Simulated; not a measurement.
## Surface bands of Ca(110), 15 layers

Which states of Ca(110), 15 layers live at the surface?

Program: an electronic-structure code. Level of theory: plane-wave DFT, PBE, built-in PAW, in the first sound run; inputs show where later runs differ. Results are calculated unless marked as measured.

## (1) Set-up

The cell holds 15 atoms: 15 Ca. Cell: a = 5.580 Å, b = 3.946 Å, c = 45.620 Å, α = 90.0°, β = 90.0°, γ = 90.0°. Vacuum lies along c.

## (2) Relaxing the slab

The structure is relaxed first, because levels and dipoles at a surface follow the positions of the outer atoms.

File input.yaml:

```yaml
crystal:
  lattice:
    - [5.58, 0.0, 0.0]
    - [0.0, 3.945655839, 0.0]
    - [0.0, 0.0, 45.6195908731]
  atoms:
    - { symbol: Ca, position: [0.0, 0.0, 0.1972836632] }
    - { symbol: Ca, position: [0.5, 0.5, 0.2405288542] }
    - { symbol: Ca, position: [0.0, 0.0, 0.2837740451] }
    - { symbol: Ca, position: [0.5, 0.5, 0.3270192361] }
    - { symbol: Ca, position: [0.0, 0.0, 0.3702644271] }
    - { symbol: Ca, position: [0.5, 0.5, 0.4135096181] }
    - { symbol: Ca, position: [0.0, 0.0, 0.456754809] }
    - { symbol: Ca, position: [0.5, 0.5, 0.5] }
    - { symbol: Ca, position: [0.0, 0.0, 0.543245191] }
    - { symbol: Ca, position: [0.5, 0.5, 0.5864903819] }
    - { symbol: Ca, position: [0.0, 0.0, 0.6297355729] }
    - { symbol: Ca, position: [0.5, 0.5, 0.6729807639] }
    - { symbol: Ca, position: [0.0, 0.0, 0.7162259549] }
    - { symbol: Ca, position: [0.5, 0.5, 0.7594711458] }
    - { symbol: Ca, position: [0.0, 0.0, 0.8027163368] }
kpoints:
  mp_grid: { grid: [8, 10, 1] }
hamiltonian:
  xc: pbe
scf:
  occupations: { method: fermi_dirac, width: 0.1 }
  convergence: { dr2_threshold: 1.0e-08 }
efield:
  axis: 3
  dipole_correction: true
  ramp_position: 0.97
  ramp_width: 0.06
relax:
  f_tol: 0.01
  max_steps: 60
  constraints: [{ sites: [3, 4, 5, 6, 7, 8, 9, 10, 11] }]
output:
  write_potential: true
  write_density: true
  volumetric_format: npy
```

Run with:

```
dft run input.yaml --threads 4 --pin off --max-ram 6144MiB --backend cpu --events-out ev --progress --plain --runs-dir out
```

Numbers of over 12 decimals in the logs are rounded to 6 here.

The log of the run:

```text
Engine: dft, aarch64-unknown-linux-gnu
Pseudopotentials: kind: paw
Pseudopotential: Ca, paw, valence charge 10, recommended cutoff 420 eV (normal), Ca.paw
Functional definition: PBE
  parameter kappa = 0.804
  parameter beta = 0.066725
  exchange = pbe_x(kappa = kappa, mu = beta*pi^2/3)
  correlation = pbe_c(beta = beta)
Crystal: 15 atoms, lattice volume = 1004.396 Å³
Basis set: ecut = 420 eV, 19719 PW (Γ), exchange–correlation on 80×54×640 points (8 copies of the dense FFT grid, shifted against one another)
Bands: 90, of which v1, the nominal top of the filled ones, is band 75 counted from 1 (74 counted from 0)
Symmetry: 4 space group operations
k-points: 30 of 80
Non-local potential: Ca, projectors of the file, l = 0: 3, l = 1: 2, l = 2: 2
PAW form: soft (Blöchl's): semilocal exchange-correlation on the pseudo side does not see the compensation charge
PAW one-centre angular grid: Ca, 110 points (default); XC on 64 Gauss nodes
Initial density: superposition of atomic densities (neutral atoms: chi_scale 0, normalization atom), corrected by the library's trained network
Initial wavefunctions: pseudopotential atomic-orbital guess
Functional: x = pbe(κ = 0.804, μ = 0.219515), c = pbe(β = 0.066725)
SCF iter   1: F=—  HF=-27251.887416 eV  |F-HF|=—  |Δ(HF+E_count)|=         —  Δρ=3.09e-3  dr2=1.83e1  ethr=1.77e-3  p=0.000 e·Å  D=4.86e-14 V/Å  ΔV_dip=-0.00 eV  dr2_dipole=6.34e-8  V_vac-E_F(+/−)=2.37/2.37 eV  ⟨swp⟩=15.8  Hψ=37063  notcnv=0
efield: sawtooth ramp at fractional position 0.9700 (set: `efield.ramp_position`, or a place that a band, a saddle search or an elastic batch's reference lends), width 0.0600; the density the first Hamiltonian is built on has a dipole p = 0.000 e·Å; the dipole correction subtracts the counter field D = 4.86e-14 V/Å, which shifts the + side's vacuum level by -0.00 eV against the − side's; the planar-averaged density in the ramp window peaks in size at 1.7e-5 e/Å³
automatic band count: the SCF goes on with 105 bands, as 90 were too few: the levels above may hold too much charge
preconditioner: auto → LDOS  [metal: Δε(μ)=0.005 eV  Ē_g=2.354 eV  σ=0.100 eV  W_gap=0.01  n_scr=128 (ndim 8)  ℏωp=6.4 eV  f_vac=0.314  D(μ)=20.05/eV (n_scr^D=102)  β→1.0]
SCF iter   2: F=—  HF=-27251.721111 eV  |F-HF|=—  |Δ(HF+E_count)|=   1.66e-1  Δρ=7.07e-4  dr2=4.75e-2  ethr=1.77e-3  p=0.000 e·Å  D=3.35e-6 V/Å  ΔV_dip=-0.00 eV  dr2_dipole=2.70e-8  V_vac-E_F(+/−)=2.70/2.70 eV  ⟨swp⟩=1.7  Hψ=3739  notcnv=0
SCF iter   3: F=—  HF=-27251.721566 eV  |F-HF|=—  |Δ(HF+E_count)|=   4.55e-4  Δρ=6.17e-4  dr2=1.48e-2  ethr=3.17e-5  p=0.000 e·Å  D=1.08e-6 V/Å  ΔV_dip=-0.00 eV  dr2_dipole=3.06e-11  V_vac-E_F(+/−)=2.76/2.76 eV  ⟨swp⟩=2.4  Hψ=5270  notcnv=0
SCF iter   4: F=—  HF=-27251.720260 eV  |F-HF|=—  |Δ(HF+E_count)|=   1.31e-3  Δρ=1.38e-4  dr2=5.34e-4  ethr=9.85e-6  p=0.000 e·Å  D=9.07e-7 V/Å  ΔV_dip=-0.00 eV  dr2_dipole=4.46e-10  V_vac-E_F(+/−)=2.78/2.78 eV  ⟨swp⟩=2.0  Hψ=4063  notcnv=0
SCF iter   5: F=—  HF=-27251.720262 eV  |F-HF|=—  |Δ(HF+E_count)|=   2.18e-6  Δρ=3.11e-5  dr2=3.73e-5  ethr=3.56e-7  p=0.000 e·Å  D=1.05e-7 V/Å  ΔV_dip=-0.00 eV  dr2_dipole=1.66e-10  V_vac-E_F(+/−)=2.80/2.80 eV  ⟨swp⟩=2.1  Hψ=5263  notcnv=0
SCF iter   6: F=—  HF=-27251.720266 eV  |F-HF|=—  |Δ(HF+E_count)|=   4.12e-6  Δρ=1.51e-5  dr2=4.33e-6  ethr=2.49e-8  p=0.000 e·Å  D=1.71e-8 V/Å  ΔV_dip=-0.00 eV  dr2_dipole=1.24e-11  V_vac-E_F(+/−)=2.81/2.81 eV  ⟨swp⟩=2.1  Hψ=5240  notcnv=0
SCF iter   7: F=—  HF=-27251.720471 eV  |F-HF|=—  |Δ(HF+E_count)|=   2.05e-4  Δρ=7.24e-6  dr2=6.56e-7  ethr=2.89e-9  p=-0.000 e·Å  D=-5.15e-9 V/Å  ΔV_dip=0.00 eV  dr2_dipole=3.40e-12  V_vac-E_F(+/−)=2.81/2.81 eV  ⟨swp⟩=2.0  Hψ=5725  notcnv=0
SCF iter   8: F=—  HF=-27251.720471 eV  |F-HF|=—  |Δ(HF+E_count)|=   1.93e-8  Δρ=1.53e-6  dr2=1.40e-7  ethr=4.37e-10  p=0.000 e·Å  D=1.42e-10 V/Å  ΔV_dip=-0.00 eV  dr2_dipole=1.01e-12  V_vac-E_F(+/−)=2.81/2.81 eV  ⟨swp⟩=2.0  Hψ=5152  notcnv=0
SCF iter   9: F=-27251.720471 eV  HF=-27251.720471 eV  |F-HF|=4.75e-9  |Δ(HF+E_count)|=   4.38e-8  Δρ=5.81e-7  dr2=9.71e-9  ethr=6.67e-12  p=0.000 e·Å  D=6.20e-11 V/Å  ΔV_dip=-0.00 eV  dr2_dipole=2.17e-12  V_vac-E_F(+/−)=2.81/2.81 eV  ⟨swp⟩=8.6  Hψ=20439  notcnv=0
SCF 1 converged in 9 iterations: F = -27251.720471 eV  dr2 = 9.71e-9
  greatest PAW one-centre occupation: 0.996 electrons in one spin orbital (limit 2), on the Ca atom at site 0 (counted from 0), in its partial waves of l = 0
relax step   1: F+E_penalty+E_count = -27251.72047107 eV  Δ(F+E_penalty+E_count) = +0.000e0 eV  max|allowed force component| = 1.206e-1 eV/Å  Δτ_max = 0.0000 Å  (9 SCF iters, accepted)
Bands: 105, of which v1, the nominal top of the filled ones, is band 75 counted from 1 (74 counted from 0)
Initial density: handed on by an earlier stage of this run
Initial wavefunctions: those handed on with the density
iter 1 solved again at ethr=2.59e-4 eV; its pass at ethr=3.10e-3 eV (dr2=3.89e-1 eV) is discarded
SCF iter   1: F=—  HF=-27251.737721 eV  |F-HF|=—  |Δ(HF+E_count)|=         —  Δρ=7.62e-4  dr2=8.08e-2  ethr=2.59e-4  p=0.000 e·Å  D=6.20e-11 V/Å  ΔV_dip=-0.00 eV  dr2_dipole=9.84e-12  V_vac-E_F(+/−)=2.82/2.82 eV  ⟨swp⟩=1.2  Hψ=10081  notcnv=0
efield: sawtooth ramp at fractional position 0.9700 (set: `efield.ramp_position`, or a place that a band, a saddle search or an elastic batch's reference lends), width 0.0600; the density the first Hamiltonian is built on has a dipole p = 0.000 e·Å; the dipole correction subtracts the counter field D = 6.20e-11 V/Å, which shifts the + side's vacuum level by -0.00 eV against the − side's; the planar-averaged density in the ramp window peaks in size at 1.3e-6 e/Å³
eigensolver tolerance schedule: the retry pair's looser diagonalisation over-reported the residual by 3.81 of it (diagonalisation noise at 0.53 of the residual, at the tolerance the schedule requests for it); recorded, not acted on — ethr = c·dr2/N_el stays at c = 1.0e-1
preconditioner: auto → LDOS  [metal: Δε(μ)=0.006 eV  Ē_g=2.377 eV  σ=0.100 eV  W_gap=0.02  n_scr=128 (ndim 8)  ℏωp=6.4 eV  f_vac=0.317  D(μ)=19.90/eV (n_scr^D=102)  β→1.0]
SCF iter   2: F=—  HF=-27251.734336 eV  |F-HF|=—  |Δ(HF+E_count)|=   3.38e-3  Δρ=3.14e-4  dr2=3.30e-3  ethr=5.39e-5  p=-0.000 e·Å  D=-1.76e-7 V/Å  ΔV_dip=0.00 eV  dr2_dipole=3.27e-11  V_vac-E_F(+/−)=2.78/2.78 eV  ⟨swp⟩=1.5  Hψ=3234  notcnv=0
[...]
SCF iter  10: F=-27251.740397 eV  HF=-27251.740397 eV  |F-HF|=4.73e-11  |Δ(HF+E_count)|=   1.02e-9  Δρ=1.07e-7  dr2=2.19e-10  ethr=6.67e-12  p=0.000 e·Å  D=1.73e-9 V/Å  ΔV_dip=-0.00 eV  dr2_dipole=1.54e-12  V_vac-E_F(+/−)=2.81/2.81 eV  ⟨swp⟩=8.5  Hψ=16734  notcnv=0
SCF 3 converged in 10 iterations: F = -27251.740397 eV  dr2 = 2.19e-10
relax step   3: F+E_penalty+E_count = -27251.74039675 eV  Δ(F+E_penalty+E_count) = -6.054e-3 eV  max|allowed force component| = 1.856e-2 eV/Å  Δτ_max = 0.0663 Å  (10 SCF iters, accepted)
SCF iter   1: F=—  HF=-27251.740958 eV  |F-HF|=—  |Δ(HF+E_count)|=         —  Δρ=2.88e-4  dr2=1.61e-2  ethr=1.26e-4  p=0.000 e·Å  D=1.73e-9 V/Å  ΔV_dip=-0.00 eV  dr2_dipole=1.19e-10  V_vac-E_F(+/−)=2.82/2.82 eV  ⟨swp⟩=3.2  Hψ=6051  notcnv=0
efield: sawtooth ramp at fractional position 0.9700 (set: `efield.ramp_position`, or a place that a band, a saddle search or an elastic batch's reference lends), width 0.0600; the density the first Hamiltonian is built on has a dipole p = 0.000 e·Å; the dipole correction subtracts the counter field D = 1.73e-9 V/Å, which shifts the + side's vacuum level by -0.00 eV against the − side's; the planar-averaged density in the ramp window peaks in size at 9.6e-7 e/Å³
preconditioner: auto → LDOS  [metal: Δε(μ)=0.009 eV  Ē_g=2.380 eV  σ=0.100 eV  W_gap=0.02  n_scr=128 (ndim 8)  ℏωp=6.4 eV  f_vac=0.321  D(μ)=19.88/eV (n_scr^D=102)  β→1.0]
SCF iter   2: F=—  HF=-27251.740818 eV  |F-HF|=—  |Δ(HF+E_count)|=   1.40e-4  Δρ=1.51e-4  dr2=1.06e-2  ethr=1.07e-5  p=-0.000 e·Å  D=-9.90e-8 V/Å  ΔV_dip=0.00 eV  dr2_dipole=2.88e-11  V_vac-E_F(+/−)=2.80/2.80 eV  ⟨swp⟩=1.4  Hψ=3643  notcnv=0
SCF iter   3: F=—  HF=-27251.740715 eV  |F-HF|=—  |Δ(HF+E_count)|=   1.03e-4  Δρ=5.38e-5  dr2=1.28e-3  ethr=7.05e-6  p=-0.000 e·Å  D=-1.46e-7 V/Å  ΔV_dip=0.00 eV  dr2_dipole=8.37e-12  V_vac-E_F(+/−)=2.81/2.81 eV  ⟨swp⟩=1.0  Hψ=3150  notcnv=0
SCF iter   4: F=—  HF=-27251.740723 eV  |F-HF|=—  |Δ(HF+E_count)|=   7.89e-6  Δρ=6.21e-5  dr2=8.84e-5  ethr=8.52e-7  p=-0.000 e·Å  D=-8.24e-8 V/Å  ΔV_dip=0.00 eV  dr2_dipole=3.07e-13  V_vac-E_F(+/−)=2.81/2.81 eV  ⟨swp⟩=1.0  Hψ=3150  notcnv=0
SCF iter   5: F=—  HF=-27251.740720 eV  |F-HF|=—  |Δ(HF+E_count)|=   2.70e-6  Δρ=1.02e-5  dr2=3.27e-5  ethr=5.89e-8  p=-0.000 e·Å  D=-8.03e-8 V/Å  ΔV_dip=0.00 eV  dr2_dipole=1.78e-12  V_vac-E_F(+/−)=2.81/2.81 eV  ⟨swp⟩=2.0  Hψ=4473  notcnv=0
SCF iter   6: F=—  HF=-27251.740711 eV  |F-HF|=—  |Δ(HF+E_count)|=   9.48e-6  Δρ=4.87e-6  dr2=1.64e-6  ethr=2.18e-8  p=-0.000 e·Å  D=-1.27e-8 V/Å  ΔV_dip=0.00 eV  dr2_dipole=1.66e-12  V_vac-E_F(+/−)=2.81/2.81 eV  ⟨swp⟩=1.0  Hψ=3150  notcnv=0
SCF iter   7: F=—  HF=-27251.740926 eV  |F-HF|=—  |Δ(HF+E_count)|=   2.15e-4  Δρ=1.24e-6  dr2=7.14e-7  ethr=1.09e-9  p=-0.000 e·Å  D=-1.57e-9 V/Å  ΔV_dip=0.00 eV  dr2_dipole=2.14e-12  V_vac-E_F(+/−)=2.82/2.82 eV  ⟨swp⟩=2.1  Hψ=4742  notcnv=0
SCF iter   8: F=-27251.740926 eV  HF=-27251.740926 eV  |F-HF|=3.00e-9  |Δ(HF+E_count)|=  7.71e-10  Δρ=3.15e-7  dr2=6.42e-9  ethr=6.67e-12  p=0.000 e·Å  D=5.90e-10 V/Å  ΔV_dip=-0.00 eV  dr2_dipole=4.78e-12  V_vac-E_F(+/−)=2.82/2.82 eV  ⟨swp⟩=8.7  Hψ=19902  notcnv=0
SCF 4 converged in 8 iterations: F = -27251.740926 eV  dr2 = 6.42e-9
relax step   4: F+E_penalty+E_count = -27251.74092588 eV  Δ(F+E_penalty+E_count) = -5.291e-4 eV  max|allowed force component| = 1.495e-3 eV/Å  Δτ_max = 0.0276 Å  (8 SCF iters, accepted)
NSCF: frozen V_eff on 30 k-points
the search or the solves at the SCF's close seem to have found levels that the self-consistency loop had missed (the run counts 3). By its estimate they hold 2.04e-11 electrons. The energies and the density leave them out; if the run goes on with those levels, later outputs use occupations computed again with them
WARN: The output density's exchange-correlation potential varies sharply where the density is thin. Do not read a vacuum level from v_tot or v_xc, or from such a field of the output density. On a cell that repeats whose density bears no net charge and no dipole along the vacuum's axis use v_es (v_loc + v_h of the components); under efield.dipole_correction with no amplitude use v_es + v_field, which holds any externa [...]
SCF converged after 8 iterations
Free energy (F): -27251.740926 eV
Harris-Foulkes:  -27251.740926 eV  (|F-HF|=3.00e-9)
Internal energy: -27251.100110 eV  (E = F + TS)
E sigma→0 (E₀):  -27251.420518 eV
Entropy (-TS):   -0.640816 eV (-42.721 meV/atom)
Fermi energy:    2.144499 eV
Dipole field:    D = 0.000001 V/Å  (p = 0.000007 e·Å, saw-weighted, corrected)
Work function:   Φ+ = 2.8154 eV   Φ− = 2.8155 eV
Levels:          The Fermi level and band energies are counted from a zero that moves with the ramp; work functions are not
--- Per-component energies (eV) ---
  E_band       = -3064.861593
  E_kinetic    = 4127.243781
  E_local      = -102125.538230  (includes V_loc(G=0)·N_el)
  E_nonlocal   = 954.542674
  E_hartree    = 48740.899764
  E_xc         = -2034.986941
  E_vxc        = -2536.165125  (∫ρ·V_xc dr)
  E_paw        = -12873.366090  (= ΣΔE_a)
  E_vpaw       = -966.763942  (= ΣTr[D̂ρ^β])
  E_aug_tail   = -0.000091  (compensation charges beyond the density's cutoff)
  E_efield     = 0.000000  (sawtooth field / dipole correction)
  E_vefield    = 0.000000  (∫n·V_field dr)
  E_ewald      = 35960.105023
  E_smearing   = -0.640816  (= −TS)
  E_closure    = 0.000000  (closes the sum)
  Σ components = -27251.740926   (vs F -27251.740926, Δ=0.00e0)
--- Forces (eV/Å), atoms counted from 1 ---
  atom   1  Ca     0.00000000     0.00000000    -0.00100657
  atom   2  Ca     0.00000000     0.00000000    -0.00149503
  atom   3  Ca     0.00000000     0.00000000     0.00136880
  atom   4  Ca     0.00000000     0.00000000     0.05274200
  atom   5  Ca     0.00000000     0.00000000     0.01257075
  atom   6  Ca     0.00000000     0.00000000     0.00148250
  atom   7  Ca     0.00000000     0.00000000    -0.00264669
  atom   8  Ca     0.00000000     0.00000000    -0.00000019
  atom   9  Ca     0.00000000     0.00000000     0.00264672
  atom  10  Ca     0.00000000     0.00000000    -0.00148229
  atom  11  Ca     0.00000000     0.00000000    -0.01257085
  atom  12  Ca     0.00000000     0.00000000    -0.05274213
  atom  13  Ca     0.00000000     0.00000000    -0.00136888
  atom  14  Ca     0.00000000     0.00000000     0.00149487
  atom  15  Ca     0.00000000     0.00000000     0.00100675
  max |Σ_I F_I| component: 2.49e-7 eV/Å
--- Band table (eV; the first three rows and the last of 30) ---
  k-point 0: bands = [... 71 lower, 1.8319, 1.9585, 1.9954, 2.1640, 2.3750, 2.4530, 2.6552, 2.7020, ... 26 higher]
  k-point 1: bands = [... 71 lower, 1.9138, 2.0235, 2.0584, 2.2064, 2.4473, 2.5025, 2.7098, 2.7275, ... 26 higher]
  k-point 2: bands = [... 71 lower, 2.1266, 2.1611, 2.2237, 2.3044, 2.5942, 2.6048, 2.6773, 2.7301, ... 26 higher]
  k-point 29: bands = [... 71 lower, 1.9676, 1.9801, 2.0030, 2.0273, 2.0626, 2.0651, 2.1001, 2.1388, ... 26 higher]
--- Relaxed structure (4 steps of the walk, 4 accepted, 0 SCFs on fresh bases) ---
  F+E_penalty+E_count = -27251.74092588 eV   max|allowed force component| = 1.495e-3 eV/Å
  atoms:
    - { symbol: Ca, position: [0.0, 0.0, 0.201028] }
    - { symbol: Ca, position: [0.5, 0.5, 0.242323] }
    - { symbol: Ca, position: [0.0, 0.0, 0.284298] }
    - { symbol: Ca, position: [0.5, 0.5, 0.327019] }
    - { symbol: Ca, position: [0.0, 0.0, 0.370264] }
    - { symbol: Ca, position: [0.5, 0.5, 0.4135096181] }
    - { symbol: Ca, position: [0.0, 0.0, 0.456755] }
    - { symbol: Ca, position: [0.5, 0.5, 0.5] }
    - { symbol: Ca, position: [0.0, 0.0, 0.543245191] }
    - { symbol: Ca, position: [0.5, 0.5, 0.586490] }
    - { symbol: Ca, position: [0.0, 0.0, 0.629736] }
    - { symbol: Ca, position: [0.5, 0.5, 0.6729807639] }
    - { symbol: Ca, position: [0.0, 0.0, 0.715702] }
    - { symbol: Ca, position: [0.5, 0.5, 0.757677] }
    - { symbol: Ca, position: [0.0, 0.0, 0.798972] }
```

Elapsed: 6 min, on 4 threads of Arm Neoverse V2, shared host; peak memory 3.5 GiB.

Relaxation path:

```
step  energy less that of the first step (eV)  largest force component (eV/Å)
   1                                   0.0000                          0.1206
   2                                  -0.0139                          0.0746
   3                                  -0.0199                          0.0186
   4                                  -0.0205                          0.0015
```

The run keeps the 4 symmetry operations that it works with, so distortions that break them were not tested.

The atoms that moved most (Å):

```
atom     dx     dy      dz  length
Ca15  0.000  0.000  -0.171   0.171
 Ca1  0.000  0.000   0.171   0.171
Ca14  0.000  0.000  -0.082   0.082
 Ca2  0.000  0.000   0.082   0.082
Ca13  0.000  0.000  -0.024   0.024
 Ca3  0.000  0.000   0.024   0.024
```

This step gave:

```yaml
energy_at_zero_smearing: -27251.4205 eV
work_function_upper_face: 2.815 eV
```

The relaxation took 4 steps and lowered the energy by 0.020 eV; the largest force on the free atoms ends at 0.0015 eV/Å.

The work function of the upper face is 2.82 eV.

(Continued in part 2 of 3.)

[Logs are printed without paths, hosts, clocks, repeated set-up lines and the standing remarks that a program may print on its own settings, such as how far it seeks lower states.]

[Hosts, paths, dates, database ids (printed as entryN), source tags and the programs' standing remarks are cut or masked in the printed files.]

[Maps of the electrostatic potential energy from the program leave out the sawtooth potential of an applied field or a dipole correction, so their vacuum need not be flat; planar profiles and work functions include it.]
